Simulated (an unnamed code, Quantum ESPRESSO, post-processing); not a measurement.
Entries from a set of simulations; values are calculated unless marked as measured.

### vacuum gap of 3.5 Å between two W(110) faces: ballistic transmission

The cell holds 16 atoms: 16 W. Its edges and angles: a = 3.180 Å, b = 2.754 Å, c = 37.229 Å, α = 90.0°, β = 90.0°, γ = 54.7°. It derives from W. Regions: left lead, 8 atoms (8 W); right lead, 8 atoms (8 W). The structure is stacked along c, and the current runs across the ab planes.

| Quantity | Value |
| --- | --- |
| method | plane-wave DFT, PBE, JTH PAW pseudopotentials (and 3 further levels or steps) |
| program | Quantum ESPRESSO 7.5, the unnamed code and post-processing |
| settings of one run | cutoff 45 Ry, smearing, Marzari-Vanderbilt smearing, smearing width 0.01 Ry, SCF threshold 1.00e-7 Ry, jth-pbe-2.0 potentials, 9×10×1 k-mesh, mpi ranks 4, pools 4, omp threads 1 |
| notes | Points with over 2.5 times the mean carry 65 % of T, so the mean leans on few points, and the mesh was not tested. The geometry is as built, not relaxed, and the leads are short. Semilocal functionals lack the image potential in a vacuum gap. Spin-orbit coupling is left out; depending on the atoms that carry the levels of interest, it can split and shift them by tenths of an eV to an eV or more. |
| conductance from T at the Fermi level, a cell (G₀ = 2e²/h) | 0.156 G₀ |
| conductance per area | 169 S/μm² |
| lead channels per spin | 0.80 |
| the same conductance by the unnamed code | 0.158 G₀ |

The junction conducts 0.156 G₀ a cell at the Fermi level (PBE, JTH PAW). At the Fermi level the junction passes 20 % of what the leads offer.

Measured cost of this study's runs, whether or not they are used above (PBE, W, 16 atoms), on shared hosts:

| program | run | k-mesh | cutoff | hardware | runs | wall time |
| --- | --- | --- | --- | --- | --- | --- |
| unnamed code | SCF and transmission | 9×10×1 | 420 eV | 4 threads of Arm Neoverse V2 | 1 | 39 s |

Each time is that of one step. Some steps read the files of earlier runs, which need not all be listed here.

[Hosts, paths, dates, database ids (printed as entryN), source tags and the programs' standing remarks are cut or masked in the printed files.]

[Maps of the electrostatic potential energy from the unnamed code leave out the sawtooth potential of an applied field or a dipole correction, so their vacuum need not be flat; planar profiles and work functions include it.]
